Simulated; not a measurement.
# One crystal, many levels of theory: Ti2CO2/Ti2CO2 (MXene bilayer), part 2 of 2

Wanted: a ladder of band gaps for Ti2CO2/Ti2CO2 (MXene bilayer), from density functionals to G0W0.

Density functionals, hybrids and G0W0, plane waves, PAW. Known limits of the many-body steps: finite bands, screening cutoff and k mesh; no spin-orbit coupling in G0W0; screening cutoff under 40 eV in some runs.

So far. Step 4 (HSE06 on the 6×6×1 mesh): Over mesh and listed points the gap is 0.819 eV, from k = Γ to k = (0.500, 0.000, 0.000). The least direct gap found is 1.317 eV, at k = Γ. HSE06 against PBEsol: 0.819 − 0.126 = +0.693 eV. The runs also differ in mesh (9×9×1 and 6×6×1) and occupations, so how much of this comes from the functional alone is not known. The program's warnings for this run: metallic iterate.

In doubt: masses and optical values from hybrid runs of this build are listed as unsure (step 6), which bears on the screening that GW takes from such a start.

## (6) G0W0@HSE06, 6×6×1 mesh, 151 empty bands, screening to 33 eV, PAW set soft_1 files

This step: G0W0 on HSE06, plane waves, PAW; PAW set soft_1.

Contents of input.yaml:

```yaml
crystal:
  lattice:
    - [2.9853103339, 0.0, 0.0]
    - [-1.4926551669, 2.5853545873, 0.0]
    - [0.0, 0.0, 45.5]
  atoms:
    - { symbol: C, position: [0.0, 0.0, 0.425971892] }
    - { symbol: Ti, position: [0.3333333333, 0.6666666667, 0.4543806362] }
    - { symbol: Ti, position: [0.6666666667, 0.3333333333, 0.3975927658] }
    - { symbol: O, position: [0.6666666667, 0.3333333333, 0.4740695029] }
    - { symbol: O, position: [0.3333333333, 0.6666666667, 0.3776272809] }
    - { symbol: C, position: [0.6666666667, 0.3333333333, 0.5740211048] }
    - { symbol: Ti, position: [0.3333333333, 0.6666666667, 0.6024019226] }
    - { symbol: Ti, position: [0.0, 0.0, 0.5456576763] }
    - { symbol: O, position: [0.0, 0.0, 0.6223727191] }
    - { symbol: O, position: [0.3333333333, 0.6666666667, 0.5258329942] }
  periodic: [true, true, false]
kpoints:
  mp_grid: { grid: [6, 6, 1] }
hamiltonian:
  xc: hse06
  pseudopotentials: { kind: paw, paw: { folder: soft_1 } }
scf:
  occupations: { method: fixed }
gw:
  n_empty_bands: 151
  ecut_chi: 33
  qp_bands: [v3, c3]
  qp_kpoints: band_edges
  screening: { model: contour_deformation }
```

On the command line:

```bash
> dft run input.yaml --threads 4 --pin off --max-ram 17510MiB --backend cpu --events-out ev --progress --plain --runs-dir out
```

Numbers of over 12 decimals in the logs are rounded to 6 here.

The log of the run:

```text
[...]
Crystal: 10 atoms, lattice volume = 351.173 Å³
Basis set: ecut = 420 eV, 6669 PW (Γ)
Bands: 50, of which v1, the nominal top of the filled ones, is band 40 counted from 1 (39 counted from 0)
Symmetry: 6 space group operations
[...]
k-points: 7 of 36 (time reversal used)
[...]
2    43     -3.6130   -13.4506    -6.1105   -20.7604  0.7081    -2.3029    -2.4137  root ?
[...]
6    40     -9.6866   -22.5525     3.6552   -19.7029  0.7171    -8.9017    -8.8811  root
     6    41     -4.2413   -13.2345    -5.6672   -20.0440  0.7195    -3.0069    -3.0991  root
     6    42     -4.0533   -13.2375    -5.6586   -20.0420  0.7196    -2.8149    -2.9074  root
     6    43     -3.7119   -12.7059    -6.2077   -20.0282  0.7085    -2.5135    -2.5973  root
[key lines of the parts left out:]
Free energy (F): -12778.345450 eV
Fermi energy:    -6.237398 eV
```

Elapsed: 7.1 min, on 4 threads of Arm Neoverse V1, shared host; peak memory 8.5 GiB; 27 min of CPU time.

Numbers from this step:

```
bands summed                                    : 191
plane waves in the screening matrix             : 193
G0W0 gap over the corrected points              : 0.9135 eV
k of the valence top                            : 0, 0, 0
k of the conduction bottom                      : 0, -0.5, 0
starting gap on the mesh                        : 0.8191 eV
Z at the valence top                            : 0.7545
Z at the conduction bottom                      : 0.7400
least direct G0W0 gap over the corrected points : 1.611 eV
```

Over 5 of 7 irreducible mesh points the G0W0 gap is 0.914 eV, from k = Γ to k = (0.000, -0.500, 0.000). The HSE06 gap of this run on the mesh is 0.819 eV. The two states that bound the G0W0 gap lie that far apart at the start, so the correction of the gap is 0.914 − 0.819 = +0.095 eV. G0W0@HSE06 gives 0.914 eV and G0W0@PBEsol 0.863 eV. A gap under 0.1 eV (PBEsol) can be one between bands that have crossed; their order was not checked, so no difference is formed. The program doubts an edge level of G0W0@PBEsol with 365 bands (6×6×1, soft_1 PAW). The program's warnings for this run: metallic iterate. The program marks 1 of the 30 corrected levels as in doubt (energies apart, Σc rises), neither edge state among them.

## (7) The ladder

Each gap is the least one over the points named; times are wall times on shared hosts, not benchmarks. A G0W0 time includes the run's own self-consistent start. Runs with listed points see these and the mesh alone, so an edge that moves elsewhere is missed. Rows marked * are further runs, not shown as steps, whose inputs differ from the G0W0 step on the same start in the columns given; solver thresholds can differ too. Rows marked ? have an edge level that the program doubts. Symmetry makes (0.500, 0.000, 0.000) and (0.000, -0.500, 0.000) one point.

```tsv
level	mesh	files, cutoff	bands summed, screening	points	gap (eV)	valence top	conduction bottom	least direct gap (eV)	time
PBEsol	9×9×1	soft_1 PAW, 420 eV	-	mesh and path	0.126	Γ	(0.500, 0.000, 0.000)	0.511	21 s
PBEsol+SOC	9×9×1	soft_1 PAW, 420 eV	-	mesh and listed points	0.118	Γ	(0.500, 0.000, 0.000)	0.502	2 min
HSE06	6×6×1	soft_1 PAW, 420 eV	-	mesh and listed points	0.819	Γ	(0.500, 0.000, 0.000)	1.317	3 min
G0W0@PBEsol*?	6×6×1	soft_1 PAW, 420 eV	171, 30 eV	5 of 7 irreducible mesh points	0.801	Γ	(0.000, -0.500, 0.000)	1.515	91 s
G0W0@PBEsol?	6×6×1	soft_1 PAW, 420 eV	365, 55 eV	5 of 7 irreducible mesh points	0.863	Γ	(0.000, -0.500, 0.000)	1.398	5.2 min
G0W0@HSE06	6×6×1	soft_1 PAW, 420 eV	191, 33 eV	5 of 7 irreducible mesh points	0.914	Γ	(0.000, -0.500, 0.000)	1.611	7.1 min
```

## (8) Results

| Item | Value |
| --- | --- |
| PBEsol, over mesh and path | 0.126 eV |
| PBEsol+SOC, over mesh and listed points | 0.118 eV |
| HSE06, over mesh and listed points | 0.819 eV |
| G0W0@PBEsol (365 bands, 6×6×1), over 5 of 7 irreducible mesh points | 0.863 eV |
| G0W0@HSE06, over 5 of 7 irreducible mesh points | 0.914 eV |
| known limits | finite bands, screening cutoff and k mesh; no spin-orbit coupling in G0W0; screening cutoff under 40 eV in some runs |

What this shows: The rows run from 0.118 eV (PBEsol+SOC) to 0.914 eV (G0W0@HSE06). They differ in mesh, bands and screening cutoff of G0W0 and the points over which the gap was sought as well as in level, so only pairs that share these are like for like. PBEsol+SOC against PBEsol: 0.118 − 0.126 = −0.008 eV, with the same mesh, set of files (read in its fully relativistic form for the spin-orbit run) and cutoff, and both edges at the same k points. The spin-orbit run sees mesh and listed points alone, so its gap is an upper bound: the coupling can move an edge off these points, the more so as this crystal has no centre of inversion, and the change over the zone, its sign included where it is small, is not known. G0W0@PBEsol (365 bands, 6×6×1) moves the gap of its own start on the mesh by 0.863 − 0.048 = +0.815 eV, between the same two levels. Both edges that PBEsol shows over mesh and path lie at k points where levels were corrected. Levels at other points were not corrected, so a lower G0W0 gap elsewhere in the zone is not ruled out. G0W0@HSE06 moves the gap of its own start on the mesh by 0.914 − 0.819 = +0.095 eV, between the same two levels. Both edges that HSE06 shows over mesh and listed points lie at k points where levels were corrected. Levels at other points were not corrected, so a lower G0W0 gap elsewhere in the zone is not ruled out. What spin-orbit coupling does to the G0W0 levels was not computed, so no sum with the G0W0 gap is formed. For G0W0@PBEsol: from 171 bands and 30 eV to 365 bands and 55 eV the gap moves by 0.863 − 0.801 = +0.062 eV; bands and screening cutoff rise together, so their parts are not told apart. Two runs can't test a law of convergence, so the limit is not known. The other G0W0 rows are shown at one basis each (191 bands), so their distance from the limit is not known here. For G0W0@PBEsol (365 bands, 6×6×1): the program's warnings for this run: metallic iterate. The program marks 15 of the 30 corrected levels as in doubt (energies apart, Σc rises), among them the conduction bottom. For G0W0@HSE06: the program's warnings for this run: metallic iterate. The program marks 1 of the 30 corrected levels as in doubt (energies apart, Σc rises), neither edge state among them. For the further run with 171 bands on the 6×6×1 mesh, the program warns: metallic iterate. The G0W0 runs are scalar-relativistic. No pair of G0W0 runs that differ in the mesh alone is shown (6×6×1 is a supercell whose nearest images lie 18 Å apart), so the error from the mesh is not known here. G0W0 is shown with one set of atomic data (soft_1 PAW), so the error from the files is not known here. A screening cutoff under 40 eV is crude: G0W0@HSE06 with 191 bands at 33 eV and G0W0@PBEsol with 171 bands at 30 eV.

[Paths, hosts, dates, memory and timing lines, banners, echoed tables and standing remarks are left out of the program output.]

[Logs are printed without paths, hosts, clocks, repeated set-up lines and the standing remarks that a program may print on its own settings, such as how far it seeks lower states.]

[Runs of the session that timed out or met a known fault of the program may be left out.]

[Cells called generated may have been cut or substituted from an entry of the Crystallography Open Database or the Materials Project.]

[Hosts, paths, dates, database ids (printed as entryN), source tags and the programs' standing remarks are cut or masked in the printed files.]
